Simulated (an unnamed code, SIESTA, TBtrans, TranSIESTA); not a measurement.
# Transport through 1 layer of Cu in Al(111), on the host's in-plane sites (relaxed at zero bias, lead layers held), part 3 of 5

Which level of theory is enough for the transmission of 1 layer of Cu in Al(111), on the host's in-plane sites (relaxed at zero bias, lead layers held)? The current runs along the third cell vector; the first and last atoms are layers of the leads.

SIESTA 5.4.2, the unnamed code, TranSIESTA 5.4.2 and TBtrans 5.4.2; PBE, numerical atomic orbitals (DZP), PseudoDojo norm-conserving files converted to PSML; other levels are named step by step (the session's first sound run).

So far, transmission at the Fermi level: step 3 (the same cell by plane waves) 0.841.

In doubt: a PseudoDojo file used here is known to give poor structures and forces, which bears on pressures, cells, forces and phonons.

## 6. T(E) at 0 V, case PBE, DZP

This step: PBE, numerical atomic orbitals (DZP), PseudoDojo norm-conserving files converted to PSML; open system by non-equilibrium Green functions (TBtrans 5.4.2).

With the Hamiltonian fixed, the transmission follows on an energy grid along the real axis; no further self-consistency is needed.

File TBT.fdf:

```
TS.Voltage 0 eV
%block TBT.k
  18 0 0 0.0
  0 18 0 0.0
  0 0 1 0.0
%endblock TBT.k
%block TBT.Contour.line
  from -1.02 eV to 1.02 eV
  delta 0.04 eV
  method mid-rule
%endblock TBT.Contour.line
TBT.T.Bulk true
TBT.DOS.Gf true
TBT.T.Eig 0
TBT.Elecs.Eta 0.0001 eV
%include DEV.fdf
```

Run with:

```
$ OMP_NUM_THREADS=1 mpirun -n 4 tbtrans TBT.fdf > dzp.tbt0.out
```

The log of the run:

```text
[set-up: chosen lines alone; mixer, timer, moment and ruler lines and repeats of a warning are left out throughout]
                           *  WELCOME TO TBtrans  *
reinit: Reading from file TBT.fdf
reinit: System Label: DEV
tbt: Number of transport k-points = 164
tbt: Electronic temperature (reference)             =  300.0000 K
tbt: No applied bias
tbt:           >> Electrodes <<
tbt: >> Left
tbt:   Chemical shift                               =    0.000000 eV
tbt:   Electronic temperature                       =  300.000000 K
tbt:   Electrode self-energy imaginary Eta          =  0.1000E-03 eV
tbt: >> Right
tbt:   Chemical shift                               =    0.000000 eV
tbt:   Electronic temperature                       =  300.000000 K
tbt:   Electrode self-energy imaginary Eta          =  0.1000E-03 eV
ts:              >> TBtrans contour <<
 Left principal cell is extending out with 384 elements:
    Atom 3 connects with atom 1
    Orbital 37 connects with orbital 11
    Hamiltonian value: |H(37,6368)|@R=2 =  0.108E-06 eV
    Overlap          :  S(37,6368)|@R=2 =   0.00
 Right principal cell is extending out with 384 elements:
    Atom 1 connects with atom 3
    Orbital 11 connects with orbital 37
    Hamiltonian value: |H(11,9826)|@R=-2 =  0.108E-06 eV
    Overlap          :  S(11,9826)|@R=-2 =   0.00
Region (9): [A]-device
  [ 4 -- 12 ]
  [ 1 -- 3 ]
  [ 4 -- 6 ]
  [ 13 -- 15 ]
  [ 9 -- 12 ]
Region (3): [TRI] device region
tbt: Estimated file size of DEV.TBT.nc: 6.519 MB
[...]
Currents (ensure entire Fermi function window):
Left -> Right, V [V] / I [A]:  0.00000     V /  0.00000     A
Left -> Right, V [V] / P [W]:  0.00000     V /  0.00000     W
```

This step gave:

| Quantity | Value |
| --- | --- |
| transmission at the Fermi level | 0.8212 |
| open channels of the lead | 1.299 |
| conductance | 0.8306 G₀ |
| conductance per area | 9.11e14 S/m² |

One spin. The transmission by energy, zero at the Fermi level:

```csv
energy (eV),transmission
-1.000,0.791
-0.920,0.795
-0.880,0.796
-0.800,0.798
-0.720,0.794
-0.640,0.790
-0.600,0.792
-0.520,0.783
-0.440,0.785
-0.360,0.796
-0.320,0.797
-0.240,0.785
-0.160,0.820
-0.120,0.826
-0.080,0.845
-0.040,0.844
0.000,0.821
0.040,0.826
0.120,0.840
0.160,0.844
0.240,0.879
0.320,0.889
0.360,0.901
0.440,0.907
0.520,0.881
0.600,0.891
0.640,0.916
0.720,0.919
0.800,0.968
0.880,0.975
0.920,0.976
1.000,0.972
```

At the mean Fermi level; k in fractions of b1, b2. Transmission by k, the first 40 of 164 rows:

```csv
k1,k2,weight,t
-0.4444,4.23e-17,0.006173,0.2823
-0.3889,6.64e-17,0.006173,1.044
-0.3333,4.05e-17,0.006173,0.9045
-0.2778,2.93e-17,0.006173,0.8655
-0.2222,2.11e-17,0.006173,0.8378
-0.1667,2.03e-17,0.006173,0.7973
-0.1111,1.06e-17,0.006173,0.7592
-0.05556,5.28e-18,0.006173,0.7309
0,0,0.003086,0.7192
0.5,-4.75e-17,0.003086,0.8924
-0.4444,0.05556,0.006173,0.8742
-0.3889,0.05556,0.006173,1.033
-0.3333,0.05556,0.006173,0.9971
-0.2778,0.05556,0.006173,0.833
-0.2222,0.05556,0.006173,0.8587
-0.1667,0.05556,0.006173,0.823
-0.1111,0.05556,0.006173,0.7836
-0.05556,0.05556,0.006173,0.7507
0,0.05556,0.006173,0.7309
0.05556,0.05556,0.006173,0.7309
0.1111,0.05556,0.006173,0.7507
0.1667,0.05556,0.006173,0.7836
0.2222,0.05556,0.006173,0.823
0.2778,0.05556,0.006173,0.8587
0.3333,0.05556,0.006173,0.8328
0.3889,0.05556,0.006173,0.9971
0.4444,0.05556,0.006173,1.033
0.5,0.05556,0.006173,0.8742
-0.4444,0.1111,0.006173,0.9767
-0.3889,0.1111,0.006173,0.299
-0.3333,0.1111,0.006173,1.015
-0.2778,0.1111,0.006173,0.8606
-0.2222,0.1111,0.006173,0.8777
-0.1667,0.1111,0.006173,0.8536
-0.1111,0.1111,0.006173,0.8179
-0.05556,0.1111,0.006173,0.7836
0,0.1111,0.006173,0.7592
0.05556,0.1111,0.006173,0.7507
0.1111,0.1111,0.006173,0.7592
0.1667,0.1111,0.006173,0.7836
```

Mulliken DOS an atom, one spin over height of the atomic layer and energy from the Fermi level.

Ten even steps from '0' (0.1 states/eV) to '9' (4.6 states/eV), each cell a mean:
```
000000000
000000000
000000000
000000000
000000000
000000000
000000000
000000000
000000000
000000000
000000000
000000000
000000000
000000000
000000000
000000000
000000000
000000000
000000000
000000000
000000000
138993210
```
Columns: height of the atomic layer (Å) from 8.17 to 26.2 (not evenly spaced); rows upwards: energy from the Fermi level (eV) from -1 to 1.

One spin. The open channels of the lead by energy, zero at the Fermi level:

energy (eV), open channels of the lead and a bar from the least value:
```
   -1.000       1.24 ###
   -0.920       1.21 
   -0.880       1.21 
   -0.800       1.24 ###
   -0.720       1.28 ######
   -0.640       1.24 ###
   -0.600       1.24 ###
   -0.520       1.24 ###
   -0.440       1.28 ######
   -0.360       1.24 ###
   -0.320       1.28 ######
   -0.240       1.28 ######
   -0.160       1.34 ##########
   -0.120       1.37 #############
   -0.040       1.37 #############
    0.000       1.30 #######
    0.040       1.30 #######
    0.120       1.37 #############
    0.160       1.41 ################
    0.240       1.43 #################
    0.320       1.43 #################
    0.360       1.45 ###################
    0.440       1.48 #####################
    0.520       1.48 #####################
    0.600       1.48 #####################
    0.640       1.48 #####################
    0.720       1.45 ###################
    0.800       1.48 #####################
    0.880       1.60 ##############################
    0.920       1.60 ##############################
    1.000       1.54 ##########################
```

The conductance is 0.831 G0. By hand: With G0 = 2e²/h = 77.48 µS, G = 0.831 × 77.48 µS = 64.4 µS, a resistance of 15.5 kΩ a cell. Per area that is a resistance of 0.00110 Ω µm², or 0.412 fΩ m² once the contact resistance of the lead's 1.330 channels (thermal mean) is taken off.

## 7. The junction at zero bias

This step: PBE, numerical atomic orbitals (TZP), PseudoDojo norm-conserving files converted to PSML; open system by non-equilibrium Green functions (TranSIESTA 5.4.2).

Changed here: basis TZP, energy shift 0.002 Ry. A smaller basis is cheaper as a rule and a larger one more complete; the conductance shows what that is worth. The electrode was run again at this level first.

File DEV.fdf:

```
SystemLabel DEV
NumberOfAtoms 15
NumberOfSpecies 2
%block ChemicalSpeciesLabel
  1 13 Al
  2 29 Cu
%endblock ChemicalSpeciesLabel
LatticeConstant 1.0 Ang
%block LatticeVectors
  2.856711 0.000000 0.000000
  1.428356 2.473985 0.000000
  0.000000 0.000000 34.360938
%endblock LatticeVectors
AtomicCoordinatesFormat Ang
%block AtomicCoordinatesAndAtomicSpecies
  0.000000 0.000000 1.166248 1
  1.428356 0.824662 3.498743 1
  2.856711 1.649323 5.831238 1
  -0.000000 -0.000000 8.167297 1
  1.428355 0.824662 10.511447 1
  2.856713 1.649324 12.837043 1
  -0.000000 0.000000 14.847733 2
  1.428354 0.824661 16.858775 1
  2.856712 1.649323 19.184645 1
  0.000000 0.000000 21.529053 1
  1.428356 0.824662 23.870846 1
  2.856711 1.649323 26.190202 1
  0.000000 0.000000 28.529700 1
  1.428356 0.824662 30.862196 1
  2.856711 1.649323 33.194691 1
%endblock AtomicCoordinatesAndAtomicSpecies
XC.Functional GGA
XC.Authors PBE
PAO.BasisSize TZP
PAO.EnergyShift 0.002 Ry
PAO.SplitNorm 0.15
Mesh.Cutoff 300 Ry
ElectronicTemperature 300 K
Spin non-polarized
MaxSCFIterations 200
SCF.MustConverge true
SCF.DM.Tolerance 0.002
SCF.H.Tolerance 0.03 eV
TS.SCF.DM.Tolerance 0.0001
TS.SCF.H.Tolerance 2.205e-04 Ry
SCF.Mixer.Method Pulay
SCF.Mixer.Weight 0.05
SCF.Mixer.History 10
WriteMullikenPop 1
%block kgrid.MonkhorstPack
  10 0 0 0.0
  0 10 0 0.0
  0 0 2 0.0
%endblock kgrid.MonkhorstPack
%block TS.Elecs
  Left
  Right
%endblock TS.Elecs
%block TS.Elec.Left
  HS ELEC.TSHS
  DM-init bulk
  chemical-potential Left
  semi-inf-direction -A3
  electrode-position 1
  bulk true
  Eta 0.0001 eV
  Out-of-core true
  tbt.Out-of-core false
%endblock TS.Elec.Left
%block TS.Elec.Right
  HS ELEC.TSHS
  DM-init bulk
  chemical-potential Right
  semi-inf-direction +A3
  electrode-position end -1
  bulk true
  Eta 0.0001 eV
  Out-of-core true
  tbt.Out-of-core false
%endblock TS.Elec.Right
%block TS.ChemPots
  Left
  Right
%endblock TS.ChemPots
%block TS.ChemPot.Left
  mu V/2
  contour.eq
    begin
      C-Left
      T-Left
    end
%endblock TS.ChemPot.Left
%block TS.Contour.C-Left
  part circle
  from -130.0 eV + V/2 to -10 kT + V/2
  points 40
  method g-legendre
%endblock TS.Contour.C-Left
%block TS.Contour.T-Left
  part tail
  from prev to inf
  points 10
  method g-fermi
%endblock TS.Contour.T-Left
%block TS.ChemPot.Right
  mu -V/2
  contour.eq
    begin
      C-Right
      T-Right
    end
%endblock TS.ChemPot.Right
%block TS.Contour.C-Right
  part circle
  from -130.0 eV - V/2 to -10 kT - V/2
  points 40
  method g-legendre
%endblock TS.Contour.C-Right
%block TS.Contour.T-Right
  part tail
  from prev to inf
  points 10
  method g-fermi
%endblock TS.Contour.T-Right
TS.Elecs.Neglect.Principal true
TS.Contours.Eq.Pole 2.5 eV
%block TS.Contours.nEq
  neq
%endblock TS.Contours.nEq
%block TS.Contour.nEq.neq
  part line
  from -|V|/2 - 5 kT to |V|/2 + 5 kT
  delta 0.02 eV
  method mid-rule
%endblock TS.Contour.nEq.neq
Diag.ParallelOverK true
SaveElectrostaticPotential true
DM.UseSaveDM true
SolutionMethod transiesta
TS.Voltage 0 eV
TS.SCF.dQ.Converge false
TS.Contours.nEq.Eta 0.005 eV
```

Run with:

```
$ OMP_NUM_THREADS=1 mpirun -n 4 siesta DEV.fdf > long.scf0.out
```

The log of the run:

```text
[...]
initatomlists: Number of atoms, orbitals, and projectors:     15   263   270
siesta: k-grid: Number of k-points = 116
ts: Voltage                                         =    0.0000 Volts
Attempting to read DM, EDM from TSDE file... Failed...
Attempting to read DM from file... Failed...
InitMesh: MESH = 30 x 30 x 360 = 324000
[...]
iscf     Eharris(eV)        E_KS(eV)     FreeEng(eV)     dDmax    Ef(eV) dHmax(eV)
[...]
ts-scf:   48    18259.067296    18259.067278    18259.067278  0.000056 -6.247651  0.045729
ts-q:     0.003     8.248    -0.005     8.248    -0.012 -0.438E+02
ts-scf:   49    18259.065381    18259.065119    18259.065119  0.000849 -6.247651  0.003788
ts-q:     0.003     8.248    -0.005     8.248    -0.012 -0.438E+02
ts-scf:   50    18259.065104    18259.065100    18259.065100  0.000012 -6.247651  0.003561
ts-q:     0.003     8.248    -0.005     8.248    -0.012 -0.438E+02
ts-scf:   51    18259.065052    18259.065040    18259.065040  0.000052 -6.247651  0.002486
[...]
SCF Convergence by DM+H criterion
max |DM_out - DM_in|         :     0.0000522224
max |H_out - H_in|      (eV) :     0.0024858628
     Q(TS) - Q(dev)          :   -43.7657185258
SCF cycle converged after 51 iterations
Total charge                  [Q]  :     17.23428
Excess charge                [dQ]  : -4.37657E+01
siesta:         Total =   18454.260974
siesta:         Fermi =      -6.247651
Job completed
```

The run finished with changed settings (basis = "TZP" and shift = 0.002); it serves as a test.

The cycle met its tolerances with 44 electrons missing, so this case is not a sound solution and its transmission is not used. The charge balance is the check that shows it.

Side by side:

```csv
quantity,this run,sound run,difference
orbitals,263,201,62
excess charge of the open region (e),-43.8,0.00184,-43.8
```

The two runs differ clearly in the excess charge of the open region: -43.8 e against 0.00184 e.

## 8. Transmission at zero bias

This step: PBE, numerical atomic orbitals (TZP), PseudoDojo norm-conserving files converted to PSML; open system by non-equilibrium Green functions (TBtrans 5.4.2).

TBT.fdf is that of step 6.

Run with:

```
$ OMP_NUM_THREADS=1 mpirun -n 4 tbtrans TBT.fdf > long.tbt0.out
```

The log of the run:

```text
[set-up: chosen lines alone; mixer, timer, moment and ruler lines and repeats of a warning are left out throughout]
                           *  WELCOME TO TBtrans  *
reinit: Reading from file TBT.fdf
reinit: System Label: DEV
tbt: Number of transport k-points = 164
tbt: Electronic temperature (reference)             =  300.0000 K
tbt: No applied bias
tbt:           >> Electrodes <<
tbt: >> Left
tbt:   Chemical shift                               =    0.000000 eV
tbt:   Electronic temperature                       =  300.000000 K
tbt:   Electrode self-energy imaginary Eta          =  0.1000E-03 eV
tbt: >> Right
tbt:   Chemical shift                               =    0.000000 eV
tbt:   Electronic temperature                       =  300.000000 K
tbt:   Electrode self-energy imaginary Eta          =  0.1000E-03 eV
ts:              >> TBtrans contour <<
 Left principal cell is extending out with 1590 elements:
    Atom 3 connects with atom 1
    Orbital 49 connects with orbital 15
    Hamiltonian value: |H(49,8736)|@R=2 =  0.805E-02 eV
    Overlap          :  S(49,8736)|@R=2 =  0.747E-04
 Right principal cell is extending out with 1590 elements:
    Atom 1 connects with atom 3
    Orbital 15 connects with orbital 49
    Hamiltonian value: |H(15,16114)|@R=-2 =  0.805E-02 eV
    Overlap          :  S(15,16114)|@R=-2 =  0.747E-04
Region (9): [A]-device
  [ 4 -- 12 ]
  [ 1 -- 3 ]
  [ 4 -- 7 ]
  [ 13 -- 15 ]
  [ 9 -- 12 ]
Region (3): [TRI] device region
tbt: Estimated file size of DEV.TBT.nc: 8.498 MB
[...]
Currents (ensure entire Fermi function window):
Left -> Right, V [V] / I [A]:  0.00000     V /  0.00000     A
Left -> Right, V [V] / P [W]:  0.00000     V /  0.00000     W
```

The run finished with changed settings (basis = "TZP" and shift = 0.002); it serves as a test.

The cycle met its tolerances with 44 electrons missing, so this case is not a sound solution and its transmission is not used. The charge balance is the check that shows it.

The two runs compared:

```csv
quantity,this run,sound run,difference
transmission at the Fermi level,2.399e-4,0.82116,-0.821
open channels of the lead,1.9186,1.2991,0.620
conductance (G₀),2.415e-4,0.83058,-0.830
conductance per area (S/m²),2.648e11,9.106e14,-9.1e14
```

One result that differs is the conductance, 2.4e-4 G₀ against 0.831 G₀.

## 9. The junction at zero bias, case two zetas on s and p semicore shells

This step: PBE, numerical atomic orbitals (DZP), PseudoDojo norm-conserving files converted to PSML; open system by non-equilibrium Green functions (TranSIESTA 5.4.2).

Changed here: two zetas on s and p semicore shells. A second zeta on the semicore shells lowers the energy and can shift d bands. The electrode was run again at this level first.

Changes to DEV.fdf since step 7:

```diff
@@ -33,4 +33,4 @@
 XC.Authors PBE
-PAO.BasisSize TZP
-PAO.EnergyShift 0.002 Ry
+PAO.BasisSize DZP
+PAO.EnergyShift 0.01 Ry
 PAO.SplitNorm 0.15
@@ -49,2 +49,13 @@
 WriteMullikenPop 1
+%block PAO.Basis
+Cu 4
+  n=3 0 2
+    0.0 0.0
+  n=4 0 2 P 1
+    0.0 0.0
+  n=3 1 2
+    0.0 0.0
+  n=3 2 2
+    0.0 0.0
+%endblock PAO.Basis
 %block kgrid.MonkhorstPack
```

Run with:

```
$ OMP_NUM_THREADS=1 mpirun -n 4 siesta DEV.fdf > semicore.scf0.out
```

The log of the run:

```text
[...]
initatomlists: Number of atoms, orbitals, and projectors:     15   205   270
siesta: k-grid: Number of k-points = 116
ts: Voltage                                         =    0.0000 Volts
Attempting to read DM, EDM from TSDE file... Failed...
Attempting to read DM from file... Failed...
InitMesh: MESH = 30 x 30 x 360 = 324000
[...]
iscf     Eharris(eV)        E_KS(eV)     FreeEng(eV)     dDmax    Ef(eV) dHmax(eV)
[...]
ts-scf:   14    -6232.842163    -6232.945128    -6232.945128  0.001372 -4.831744  0.081933
[...]
ts-scf:   16    -6232.911111    -6232.910654    -6232.910654  0.000080 -4.831744  0.004411
ts-q:    42.036     8.033     0.960     8.033     0.974  0.243E-02
ts-scf:   17    -6232.912173    -6232.911415    -6232.911415  0.000061 -4.831744  0.002410
[...]
SCF Convergence by DM+H criterion
max |DM_out - DM_in|         :     0.0000614823
max |H_out - H_in|      (eV) :     0.0024101037
     Q(TS) - Q(dev)          :     0.0024308356
SCF cycle converged after 17 iterations
Total charge                  [Q]  :     61.00243
Excess charge                [dQ]  :  2.43084E-03
siesta:         Total =   -6040.503497
siesta:         Fermi =      -4.831744
Job completed
```

The open region is not held to a fixed charge; it ends 0.0024 electron over neutrality, which is small.

## 10. Transmission at zero bias, case two zetas on s and p semicore shells

This step: PBE, numerical atomic orbitals (DZP), PseudoDojo norm-conserving files converted to PSML; open system by non-equilibrium Green functions (TBtrans 5.4.2).

TBT.fdf is that of step 8.

Run with:

```
$ OMP_NUM_THREADS=1 mpirun -n 4 tbtrans TBT.fdf > semicore.tbt0.out
```

The log of the run:

```text
[set-up: chosen lines alone; mixer, timer, moment and ruler lines and repeats of a warning are left out throughout]
                           *  WELCOME TO TBtrans  *
reinit: Reading from file TBT.fdf
reinit: System Label: DEV
tbt: Number of transport k-points = 164
tbt: Electronic temperature (reference)             =  300.0000 K
tbt: No applied bias
tbt:           >> Electrodes <<
tbt: >> Left
tbt:   Chemical shift                               =    0.000000 eV
tbt:   Electronic temperature                       =  300.000000 K
[...]
Overlap          :  S(37,6368)|@R=2 =   0.00
 Right principal cell is extending out with 384 elements:
    Atom 1 connects with atom 3
    Orbital 11 connects with orbital 37
    Hamiltonian value: |H(11,9826)|@R=-2 =  0.108E-06 eV
    Overlap          :  S(11,9826)|@R=-2 =   0.00
Region (9): [A]-device
  [ 4 -- 12 ]
  [ 1 -- 3 ]
  [ 4 -- 6 ]
  [ 13 -- 15 ]
  [ 9 -- 12 ]
Region (3): [TRI] device region
tbt: Estimated file size of DEV.TBT.nc: 6.647 MB
[...]
Currents (ensure entire Fermi function window):
Left -> Right, V [V] / I [A]:  0.00000     V /  0.00000     A
Left -> Right, V [V] / P [W]:  0.00000     V /  0.00000     W
```

One spin. The transmission by energy, zero at the Fermi level:

energy (eV), transmission and a bar from the least value:
```
   -1.000      0.787 #
   -0.960      0.791 ##
   -0.880      0.792 ##
   -0.840      0.792 ##
   -0.800      0.793 ##
   -0.720      0.789 ##
   -0.680      0.786 #
   -0.640      0.785 #
   -0.560      0.784 #
   -0.520      0.778 
   -0.440      0.779 
   -0.400      0.780 
   -0.360      0.790 ##
   -0.280      0.785 #
   -0.240      0.780 
   -0.200      0.778 
   -0.120      0.819 ######
   -0.080      0.838 #########
   -0.040      0.838 #########
    0.000      0.816 ######
    0.040      0.820 #######
    0.080      0.828 ########
    0.120      0.834 #########
    0.200      0.858 ############
    0.240      0.873 ###############
    0.280      0.880 ################
    0.360      0.899 ###################
    0.400      0.897 ###################
    0.440      0.900 ###################
    0.520      0.875 ###############
    0.560      0.877 ################
    0.640      0.910 #####################
    0.680      0.928 #######################
    0.720      0.913 #####################
    0.800      0.964 #############################
    0.840      0.968 ##############################
    0.880      0.970 ##############################
    0.960      0.966 #############################
    1.000      0.969 ##############################
```

The conductance is 0.825 G0, 0.68 % under that of the case PBE, DZP. Per area that is a resistance of 0.00111 Ω µm², or 0.420 fΩ m² once the contact resistance of the lead's 1.330 channels (thermal mean) is taken off.

(Part 3 of 5 ends here.)

[Logs are printed without paths, hosts, clocks, repeated set-up lines and the standing remarks that a program may print on its own settings, such as how far it seeks lower states.]

[Hosts, paths, dates, database ids (printed as entryN), source tags and the programs' standing remarks are cut or masked in the printed files.]

[The hand estimate by Mott's formula is printed only where it lies within 25 % of the full integral.]
